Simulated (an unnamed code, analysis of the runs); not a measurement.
# Scatterers in a linear Tc chain

Which defect blocks the current most, and in which spin?

Method: DFT PBEsol, plane waves, PAW; relaxation of a chain's period, in the first sound run; inputs show where later runs differ, in the unnamed code.

Most raw output is cut from this account.

### 1. Starting point

The cell holds 1 atom: 1 Tc. Its edges and angles: a = 7.500 Å, b = 7.500 Å, c = 2.734 Å, α = 90.0°, β = 90.0°, γ = 90.0°. Vacuum lies along a and b. The structure's axis is c.

### 2. Relaxation of atoms and period

Band widths follow the bond lengths, so the chain is relaxed first. The atoms and the third cell vector are free; the box across stays fixed as vacuum. Moments are seeded so that a magnetic state can form if it lies lower. A Fermi-Dirac smearing is set since the result may be a metal. The pressure printed is a third of the stress's trace over the whole box, vacuum included; only the stress along the axis is relaxed.

File input.yaml:

```yaml
crystal:
  lattice:
    - [7.5, 0.0, 0.0]
    - [0.0, 7.5, 0.0]
    - [0.0, 0.0, 2.7342]
  atoms:
    - { symbol: Tc, position: [0.5, 0.5, 0.0], spin: 2.0 }
magnetization:
  spin_polarized: true
kpoints:
  mp_grid: { grid: [1, 1, 30] }
scf:
  occupations: { method: fermi_dirac, width: 0.05 }
hamiltonian:
  xc: pbesol
relax:
  cell: { fix: [a, b, alpha, beta, gamma] }
  max_steps: 60
```

Launch:

```bash
$ dft run input.yaml --threads 4 --pin off --max-ram 8192MiB --backend cpu --events-out ev --progress --plain --runs-dir out
```

The job ended after 6.4 s (4 threads of AMD EPYC 9R45, shared host; peak memory 0.53 GiB).

Relaxation path:

```csv
step,energy less that of the first step (eV),largest force component (eV/Å),pressure (GPa),volume (Å³)
1,0.0000,0.0000,-1.58,153.80
2,-0.2184,0.0000,-1.71,146.30
3,-0.4808,0.0000,-2.02,138.80
4,-0.7263,0.0000,-1.52,131.31
5,-1.0083,0.0000,-1.29,123.81
6,-0.9604,0.0000,1.96,116.31
7,-1.0422,0.0000,-0.34,121.17
8,-1.0431,0.0000,-0.12,120.64
9,-1.0431,0.0000,-0.15,120.71
10*,-1.0428,0.0000,-0.15,120.71
```

Relaxation steps marked * repeat the geometry before them on a plane-wave basis chosen anew for their cell, so energy and pressure can jump there. Relaxation step 6 was tried and not accepted.

```csv
cell as run,before,after,change
c (Å),2.734,2.146,-21.5 %
```

Final coordinates:

```xyz
1
Lattice="7.5000 0.0000 0.0000 0.0000 7.5000 0.0000 0.0000 0.0000 2.1459" Properties=species:S:1:pos:R:3
Tc    3.7500    3.7500    0.0000
```

Numbers from this step:

```
energy at zero smearing    : -5332.9410 eV
cell length along the wire : 2.146 Å
```

The cell's length comes to 2.146 Å with no moment. That is -22 % against the start, more than a small adjustment.

The cell shrank by 21.5 % in its periodic edges.

### 3. The wire at its relaxed period

This step: DFT PBEsol, plane waves, PAW; channels and complex bands of a perfect chain (unnamed code).

At the relaxed period the Bloch states of the perfect chain are found at each energy: those that move forward count the open channels, and those that decay describe how a disturbance dies away inside the wire itself. An energy step of 0.035 eV is under the 0.039 eV that the program asks for its thermal average at 300 K.

input.yaml, the sections that differ from step 2:

```yaml
crystal:
  lattice:
    - [7.5, 0.0, 0.0]
    - [0.0, 7.5, 0.0]
    - [0.0, 0.0, 2.1458741383]
  atoms:
    - { symbol: Tc, position: [0.5, 0.5, 0.0] }
kpoints:
  mp_grid: { grid: [1, 1, 38] }
output:
  transmission:
    e_range: [-2, 2]
    de: 0.035
    kmesh: [1, 1]
    reduced_basis: true
    leads: [[0, 0]]
# scf, hamiltonian: as in step 2
# magnetization: removed
# relax: removed
```

The job ended after 3.3 s (4 threads; peak memory 0.53 GiB; 11 s of CPU time).

This step gave:

- energy at zero smearing: -5332.9315 eV
- channels at the energy nearest the Fermi level, one spin: 6
- conductance of the lead as this run defines it: 6.000 G₀
- band gap: 0 eV

Table of open channels of the lead, one spin by energy, zero at the Fermi level:

```csv
energy (eV),"open channels of the lead, one spin"
-2.00,3
-1.90,3
-1.79,3
-1.69,3
-1.58,3
-1.48,4
-1.37,6
-1.23,6
-1.12,6
-1.02,6
-0.92,6
-0.81,6
-0.70,6
-0.60,6
-0.49,6
-0.39,6
-0.28,6
-0.18,6
-0.07,6
-0.01,6
0.07,6
0.17,6
0.28,6
0.38,6
0.48,6
0.59,6
0.69,6
0.80,6
0.91,4
1.01,4
1.11,4
1.22,4
1.36,4
1.47,4
1.57,4
1.68,4
1.78,4
1.89,4
1.99,4
```

The slowest values at each energy, most degenerate partners merged, listed up to 1.5 1/Å. Im kz of the slowest decaying states against energy, zero at the Fermi level:

```csv
energy (eV),decay 1 (Å⁻¹),decay 2 (Å⁻¹),decay 3 (Å⁻¹),decay 4 (Å⁻¹)
-2.0000,0.348,0.497,0.504,1.23
-1.7550,0.232,0.374,0.383,1.21
-1.5100,0.171,0.187,1.18,1.28
-1.2650,1.15,1.26,1.39,-
-0.9850,1.12,1.23,1.36,-
-0.7400,1.09,1.20,1.34,-
-0.4950,1.06,1.17,1.31,1.48
-0.2500,1.03,1.14,1.29,1.46
-0.0050,0.995,1.12,1.26,1.44
0.2400,0.961,1.09,1.23,1.41
0.4850,0.926,1.06,1.21,1.39
0.7650,0.884,1.02,1.17,1.36
1.0100,0.223,0.223,0.846,0.987
1.2550,0.338,0.338,0.805,0.953
1.5000,0.416,0.416,0.762,0.918
1.7450,0.476,0.476,0.717,0.882
```

By hand: the program gives 8.2646 × 10^14 S/m² over the cell's cross-section of 56.25 Å² = 5.625 × 10^-19 m², so one cell conducts 4.649 × 10^-4 S. Divided by G0 = 2e²/h = 7.748 × 10^-5 S this is 6.00 G0, a resistance of 2.15 kΩ.

At the computed energy nearest the Fermi level there are 6 channels a spin, and the thermal average gives 6.00 G₀.

### 4. Relaxation of the scattering region, spin none, defect CC set into the chain

This step: DFT PBEsol, plane waves, PAW; relaxation of a junction in a chain, ends held (unnamed code).

System of this step: linear Tc chain, CC set into the chain. The cell holds 14 atoms: 12 Tc and 2 C. Cell: a = 7.500 Å, b = 7.500 Å, c = 28.523 Å, α = 90.0°, β = 90.0°, γ = 90.0°. Regions: held atoms, 7 atoms (7 Tc); free atoms, 7 atoms (5 Tc and 2 C). Vacuum lies along a and b. The structure's axis is c.

7 atoms at the defect are free to relax, while 7 stay where the perfect chain has them, so that the ends still repeat as a lead.

File input.yaml:

```yaml
crystal:
  lattice:
    - [7.5, 0.0, 0.0]
    - [0.0, 7.5, 0.0]
    - [0.0, 0.0, 28.5232896595]
  atoms:
    - { symbol: Tc, position: [0.5, 0.5, 0.0] }
    - { symbol: Tc, position: [0.5, 0.5, 0.075232351] }
    - { symbol: Tc, position: [0.5, 0.5, 0.150464702] }
    - { symbol: Tc, position: [0.5, 0.5, 0.225697053] }
    - { symbol: Tc, position: [0.5, 0.5, 0.300929404] }
    - { symbol: Tc, position: [0.5, 0.5, 0.376161755] }
    - { symbol: Tc, position: [0.5, 0.5, 0.451394106] }
    - { symbol: Tc, position: [0.5, 0.5, 0.623838245] }
    - { symbol: Tc, position: [0.5, 0.5, 0.699070596] }
    - { symbol: Tc, position: [0.5, 0.5, 0.774302947] }
    - { symbol: Tc, position: [0.5, 0.5, 0.849535298] }
    - { symbol: Tc, position: [0.5, 0.5, 0.924767649] }
    - { symbol: C, position: [0.5, 0.5, 0.525666745] }
    - { symbol: C, position: [0.5, 0.5, 0.570191763] }
kpoints:
  mp_grid: { grid: [1, 1, 3] }
scf:
  occupations: { method: fermi_dirac, width: 0.05 }
hamiltonian:
  xc: pbesol
relax:
  constraints: [{ sites: [0, 1, 2, 3, 9, 10, 11] }]
  f_tol: 0.03
  max_steps: 40
```

Wall time 25 s (4 threads); peak memory 2.4 GiB.

The steps of the relaxation:

```csv
step,energy less that of the first step (eV),largest force component (eV/Å)
1,0.0000,17.6314
2,-2.4075,8.3299
3,-3.4710,2.4222
4,-3.4355,3.9078
5,-3.5493,0.4707
6,-3.5512,0.0354
7,-3.5512,0.0051
```

Relaxation step 4 was tried and not accepted.

The run keeps the 8 symmetry operations that it works with, so distortions that break them were not tested.

The atoms that moved most (Å):

```csv
atom,dx,dy,dz,length
C14,0.000,0.000,-0.321,0.321
C13,0.000,0.000,-0.301,0.301
Tc7,0.000,0.000,-0.152,0.152
Tc8,0.000,0.000,0.114,0.114
Tc5,0.000,0.000,-0.105,0.105
Tc9,0.000,0.000,-0.069,0.069
Tc6,0.000,0.000,0.042,0.042
```

Numbers from this step:

| Item | Value |
| --- | --- |
| energy at zero smearing | -64485.2839 eV |

The largest force component on a free atom ends at 0.005 eV/Å, under the limit of 0.03. The first C ends nearest to C at 1.25 Å and Tc at 1.97 Å.

### 5. Transmission, spin none, defect CC set into the chain

This step: DFT PBEsol, plane waves, PAW; transmission of a junction in a chain (unnamed code).

The cell is now read as a scatterer between two semi-infinite leads, named by two sites one period apart. The scattering states in its self-consistent potential are matched to the leads' states at each energy. One point across is taken, as for a wire in vacuum.

File input.yaml:

```yaml
crystal:
  lattice:
    - [7.5, 0.0, 0.0]
    - [0.0, 7.5, 0.0]
    - [0.0, 0.0, 28.5232896595]
  atoms:
    - { symbol: Tc, position: [0.5, 0.5, 0.0] }
    - { symbol: Tc, position: [0.5, 0.5, 0.075232351] }
    - { symbol: Tc, position: [0.5, 0.5, 0.150464702] }
    - { symbol: Tc, position: [0.5, 0.5, 0.225697053] }
    - { symbol: Tc, position: [0.5, 0.5, 0.2972580949] }
    - { symbol: Tc, position: [0.5, 0.5, 0.3776504471] }
    - { symbol: Tc, position: [0.5, 0.5, 0.4460688906] }
    - { symbol: Tc, position: [0.5, 0.5, 0.6278499009] }
    - { symbol: Tc, position: [0.5, 0.5, 0.6966566764] }
    - { symbol: Tc, position: [0.5, 0.5, 0.774302947] }
    - { symbol: Tc, position: [0.5, 0.5, 0.849535298] }
    - { symbol: Tc, position: [0.5, 0.5, 0.924767649] }
    - { symbol: C, position: [0.5, 0.5, 0.5151267561] }
    - { symbol: C, position: [0.5, 0.5, 0.5589525704] }
kpoints:
  mp_grid: { grid: [1, 1, 5] }
scf:
  occupations: { method: fermi_dirac, width: 0.05 }
hamiltonian:
  xc: pbesol
output:
  transmission:
    e_range: [-2, 2]
    de: 0.035
    kmesh: [1, 1]
    reduced_basis: true
    leads: [[11, 0]]
  dos: { projected: true, e_range: [-4, 3] }
  write_potential: true
  write_density: true
  volumetric_format: npy
  elf: true
```

Wall time 31 s (4 threads); peak memory 3.3 GiB; 1.9 min of CPU time.

Numbers from this step:

* energy at zero smearing: -64485.2891 eV
* transmission at the energy nearest the Fermi level, one spin: 0.6137
* step of the lead's Hamiltonian: 21.5 meV
* conductance of the junction: 0.6183 G₀

Table of transmission, one spin by energy, zero at the Fermi level:

```csv
energy (eV),"transmission, one spin"
-2.00,0.738
-1.90,0.455
-1.79,0.296
-1.69,0.220
-1.58,0.223
-1.48,0.218
-1.37,0.215
-1.23,0.215
-1.12,0.220
-1.02,0.229
-0.92,0.243
-0.81,0.262
-0.70,0.286
-0.60,0.315
-0.49,0.350
-0.39,0.392
-0.28,0.441
-0.18,0.498
-0.07,0.564
-0.01,0.614
0.07,0.667
0.17,0.753
0.28,0.846
0.38,0.942
0.48,1.04
0.59,1.12
0.69,1.20
0.80,1.26
0.91,1.30
1.01,1.33
1.11,1.35
1.22,1.36
1.36,1.36
1.47,1.37
1.57,1.37
1.68,1.38
1.78,1.39
1.89,1.41
1.99,1.43
```

The open channels of the lead, one spin by energy, zero at the Fermi level:

```csv
energy (eV),"open channels of the lead, one spin"
-2.000,3
-1.790,3
-1.615,3
-1.405,6
-1.195,6
-0.985,6
-0.810,6
-0.600,6
-0.390,6
-0.215,6
-0.005,6
0.205,6
0.415,6
0.590,6
0.800,6
1.010,4
1.185,4
1.395,4
1.605,4
1.815,4
```

Projected DOS an atom over height of the atomic layer and energy from the Fermi level. Layers: Tc Tc Tc Tc Tc Tc Tc C C Tc Tc Tc Tc Tc (hydrogen named only where alone); broadened by a Gaussian of 0.15 eV, since few k-points sample the long cell.

Values in states/eV, 22 rows by 14 columns, each cell a mean:
```
1.04 1.04 1.01 0.89 0.58 1.62 1.33 0.38 0.36 1.10 1.43 0.54 0.90 1.13
0.65 0.71 0.95 0.78 0.38 0.99 0.98 0.18 0.21 0.71 0.79 0.38 0.84 0.94
1.84 1.98 2.27 2.18 1.48 1.10 1.31 0.17 0.25 1.15 1.05 1.59 2.25 2.06
2.37 2.34 2.55 3.06 2.83 1.82 1.76 0.17 0.24 1.96 2.22 3.10 2.97 2.47
2.13 2.02 1.57 1.66 2.09 2.56 2.26 0.12 0.14 2.40 2.64 1.93 1.65 1.86
2.31 2.67 1.82 2.46 1.90 3.19 3.75 0.25 0.26 3.36 2.48 1.79 2.96 1.83
2.16 2.28 1.91 2.10 2.70 1.76 3.06 0.18 0.19 3.22 1.34 3.13 2.26 1.84
1.49 1.14 2.34 0.57 1.92 0.56 1.00 0.07 0.08 1.36 0.56 2.48 0.76 2.00
2.04 1.34 3.18 0.32 1.95 0.39 0.46 0.13 0.13 0.84 0.48 2.73 1.01 2.50
2.25 3.09 2.29 1.09 2.47 0.38 0.73 0.26 0.20 1.13 0.34 3.17 2.78 2.00
3.21 3.48 2.11 2.94 2.82 0.84 1.01 0.17 0.14 1.23 0.80 2.82 4.16 3.01
3.37 2.86 3.04 4.65 2.57 2.07 1.75 0.06 0.04 1.87 2.65 1.58 2.93 3.71
1.83 1.79 2.45 2.87 2.52 5.47 3.67 0.27 0.23 3.60 5.90 1.89 1.48 1.87
1.19 0.79 1.56 0.83 1.59 3.03 2.21 0.87 0.74 1.67 2.31 1.51 0.91 1.05
0.73 0.57 0.84 0.40 0.68 1.06 0.92 1.01 0.93 0.75 0.86 0.79 0.61 0.65
0.34 0.51 0.49 0.36 0.36 0.99 0.42 2.19 2.29 0.37 0.91 0.47 0.36 0.60
0.29 0.39 0.55 0.23 0.35 0.84 0.32 1.84 1.90 0.31 0.77 0.46 0.26 0.60
0.47 0.84 0.34 0.40 0.47 0.48 0.35 0.55 0.53 0.38 0.42 0.51 0.81 0.33
1.02 1.91 0.26 0.84 0.98 0.18 0.37 0.40 0.45 0.54 0.18 1.08 1.83 0.20
0.61 0.86 0.15 0.48 0.57 0.15 0.20 0.27 0.35 0.24 0.20 0.66 0.78 0.18
0.94 0.48 0.57 1.35 0.77 0.48 0.60 0.31 0.38 0.41 0.52 0.63 1.14 1.23
1.11 0.29 0.85 2.03 0.88 0.55 0.86 0.31 0.32 0.56 0.52 0.51 1.64 1.98
```
Columns: height of the atomic layer (Å) from 0 to 26.4 (not evenly spaced); rows upwards: energy from the Fermi level (eV) from -3.98 to 1.47.

Electrostatic potential energy in the ca plane at fractional y = 0.500, with atoms of Tc and C within 0.2 Å of it. With pseudopotentials it is smooth inside the atoms' cores, unlike the true potential.

Ten even steps from '0' (-123 eV) to '9' (3 eV), each cell a mean:
```
99999999999999999999999999999999999999999999
99999999999999999999999999999999999999999999
99999999999999999999999999999999999999999999
99999999999999999999999999999999999999999999
99999999999999999999999999999999999999999999
99999999999999999999999999999999999999999999
99999999999999999999999999999999999999999999
98778987789998778987789999999999877899877899
74137862148874137852258976786788621477413788
61005740017860005720028843563478400166100487
72015850027861016730048864674588500277201587
86568885578986568875579988898899855788656898
99889998899999889998899999999999988999988999
99999999999999999999999999999999999999999999
99999999999999999999999999999999999999999999
99999999999999999999999999999999999999999999
99999999999999999999999999999999999999999999
99999999999999999999999999999999999999999999
99999999999999999999999999999999999999999999
99999999999999999999999999999999999999999999
```
Columns run along c (16.0 Å, from fractional 0.20 to 0.76 of the cell; values clipped at the 3rd and 97th percentile), rows up along a (7.5 Å). Atoms in or near the plane, at fractional coordinates: Tc at (0.23, 0.50), Tc at (0.30, 0.50), Tc at (0.38, 0.50), Tc at (0.45, 0.50), Tc at (0.63, 0.50), Tc at (0.70, 0.50), C at (0.52, 0.50), C at (0.56, 0.50).

Valence density in the ca plane at fractional y = 0.500, with atoms of Tc and C within 0.2 Å of it. It is the smooth field of the valence electrons, not physical close to the nuclei.

Values in e/Å³, 11 rows by 16 columns, each cell a mean:
```
0.0 0.0 0.0 0.0 0.0 0.0 0.0 0.0 0.0 0.0 0.0 0.0 0.0 0.0 0.0 0.0
0.0 0.0 0.0 0.0 0.0 0.0 0.0 0.0 0.0 0.0 0.0 0.0 0.0 0.0 0.0 0.0
0.0 0.0 0.0 0.0 0.0 0.0 0.0 0.0 0.0 0.0 0.0 0.0 0.0 0.0 0.0 0.0
0.2 0.2 0.2 0.2 0.2 0.2 0.2 0.2 0.1 0.1 0.1 0.1 0.3 0.2 0.2 0.1
2.7 2.4 2.5 2.5 1.3 3.6 1.7 3.4 0.7 1.0 1.0 0.9 3.8 1.4 3.8 0.9
4.9 4.4 4.7 4.6 2.7 6.3 3.4 6.0 1.3 2.0 1.9 1.9 6.8 2.8 6.7 1.7
1.5 1.3 1.4 1.4 0.8 2.0 1.0 1.9 0.4 0.6 0.6 0.5 2.1 0.8 2.1 0.5
0.1 0.1 0.1 0.1 0.1 0.1 0.1 0.1 0.1 0.1 0.1 0.1 0.1 0.1 0.1 0.1
0.0 0.0 0.0 0.0 0.0 0.0 0.0 0.0 0.0 0.0 0.0 0.0 0.0 0.0 0.0 0.0
0.0 0.0 0.0 0.0 0.0 0.0 0.0 0.0 0.0 0.0 0.0 0.0 0.0 0.0 0.0 0.0
0.0 0.0 0.0 0.0 0.0 0.0 0.0 0.0 0.0 0.0 0.0 0.0 0.0 0.0 0.0 0.0
```
Columns run along c (16.0 Å, from fractional 0.20 to 0.76 of the cell), rows up along a (7.5 Å). Atoms in or near the plane, at fractional coordinates: Tc at (0.23, 0.50), Tc at (0.30, 0.50), Tc at (0.38, 0.50), Tc at (0.45, 0.50), Tc at (0.63, 0.50), Tc at (0.70, 0.50), C at (0.52, 0.50), C at (0.56, 0.50).

ELF in the ca plane at fractional y = 0.500, with atoms of Tc and C within 0.2 Å of it. It is the smooth field of the valence electrons, not physical close to the nuclei.

Ten even steps from '0' (0.00) to '9' (0.82), each cell a mean:
```
00000000000000000000000000000000000000000000
00000000000000000000000000000000000000000000
00001111111000111111000000000000001111100001
11112222111111122221100000000000011222211112
22123332222322223432110111111110112343222233
32223432223432224532111233333321112344322243
32223432223422224433212566666652122344322243
34653345643434654446632798888883356544465333
58886368884358885478873996996894688744888634
67367476386377367484584961892595763755836745
58676377685368676477784973894695786855868745
46874357864446874357853898998994478644687434
33333433333423333434322687777873234344333243
32223432223432224532211354444542112344322243
32223432223322224432111122222211112344322233
21112332222221123322100000000000012233211222
11111111111111111211000000000000001121111111
00000011100000000110000000000000000110000000
00000000000000000000000000000000000000000000
00000000000000000000000000000000000000000000
```
Columns run along c (16.0 Å, from fractional 0.20 to 0.76 of the cell), rows up along a (7.5 Å). Atoms in or near the plane, at fractional coordinates: Tc at (0.23, 0.50), Tc at (0.30, 0.50), Tc at (0.38, 0.50), Tc at (0.45, 0.50), Tc at (0.63, 0.50), Tc at (0.70, 0.50), C at (0.52, 0.50), C at (0.56, 0.50).

By hand: the program gives 8.5162 × 10^13 S/m² over the cell's cross-section of 56.25 Å² = 5.625 × 10^-19 m², so one cell conducts 4.790 × 10^-5 S. Divided by G0 = 2e²/h = 7.748 × 10^-5 S this is 0.618 G0, a resistance of 20.9 kΩ.

The conductance is 0.618 G₀, with 6 channels a spin open in the lead. The lead's Hamiltonian steps by 21.5 meV, which the program lets pass, though it counts in the error estimate. The largest term of the program's error estimate is 5 %.

### 6. Landauer integrals

This step: Landauer integrals over the computed T(E), interpolated linearly between its energies (analysis of the runs above).

Conductance and thermopower are moments of T(E) over the thermal window; sliding the window along E stands for a gate that leaves T(E) rigid.

This step gave:

```
conductance at 300 K, interpolated from T(E) : 0.6183 G₀
thermopower at 300 K                         : -8.723 μV/K
Lorenz number over L0                        : 1.001
```

T(E) held rigid; rough near sharp steps of T(E). Conductance at 300 K against shift of the leads' level:

```csv
shift of the leads' level (eV),conductance at 300 K (G₀)
-1.65,0.215
-1.55,0.218
-1.40,0.216
-1.30,0.215
-1.20,0.216
-1.10,0.222
-0.95,0.239
-0.85,0.255
-0.75,0.276
-0.65,0.301
-0.50,0.349
-0.40,0.389
-0.30,0.434
-0.15,0.517
-0.05,0.583
0.05,0.656
0.15,0.737
0.30,0.869
0.40,0.960
0.50,1.05
0.65,1.17
0.75,1.23
0.85,1.28
0.95,1.31
1.10,1.35
1.20,1.36
1.30,1.36
1.40,1.37
1.55,1.37
1.65,1.38
```

T(E) held rigid; rough near sharp steps of T(E). The thermopower at 300 K by shift of the leads' level:

```csv
shift of the leads' level (eV),thermopower at 300 K (μV/K)
-1.6,-1.66
-1.4,0.767
-1.2,-1.25
-1.0,-3.80
-0.8,-5.77
-0.6,-7.10
-0.4,-8.00
-0.2,-8.58
0.0,-8.72
0.2,-8.16
0.4,-6.87
0.6,-4.94
0.8,-2.88
1.0,-1.28
1.2,-0.426
1.4,-0.210
1.6,-0.393
```

The two levels move by half the bias each and T(E) is held rigid. Current from the zero-bias T(E) against bias:

```csv
bias (V),current from the zero-bias T(E) (μA)
0.000,0
0.100,4.79
0.200,9.60
0.300,14.4
0.400,19.3
0.500,24.3
0.600,29.3
0.700,34.4
0.800,39.5
0.900,44.8
1.000,50.2
1.100,55.6
1.200,61.2
1.300,66.8
1.400,72.6
1.500,78.4
1.600,84.2
1.700,90.1
1.800,96.1
1.900,102
2.000,108
```

By hand, Mott's formula: S = −(π²k²T/3e) d ln T/dE, and π²k²T/3e = 7.33 μV/K × eV at 300 K. The computed T is 0.564 at -0.075 eV and 0.667 at +0.065 eV, so d ln T/dE ≈ 1.19 per eV and S ≈ -8.75 μV/K, against -8.72 from the integrals.

The thermopower is -8.72 μV/K. The Lorenz ratio is 1.00, where the Wiedemann-Franz law gives 1. Moving the level by up to 0.1 eV either way gives -8.7 to -8.5 μV/K.

[end of part 1 of 3]

[Logs are printed without paths, hosts, clocks, repeated set-up lines and the standing remarks that a program may print on its own settings, such as how far it seeks lower states.]

[Hosts, paths, dates, database ids (printed as entryN), source tags and the programs' standing remarks are cut or masked in the printed files.]
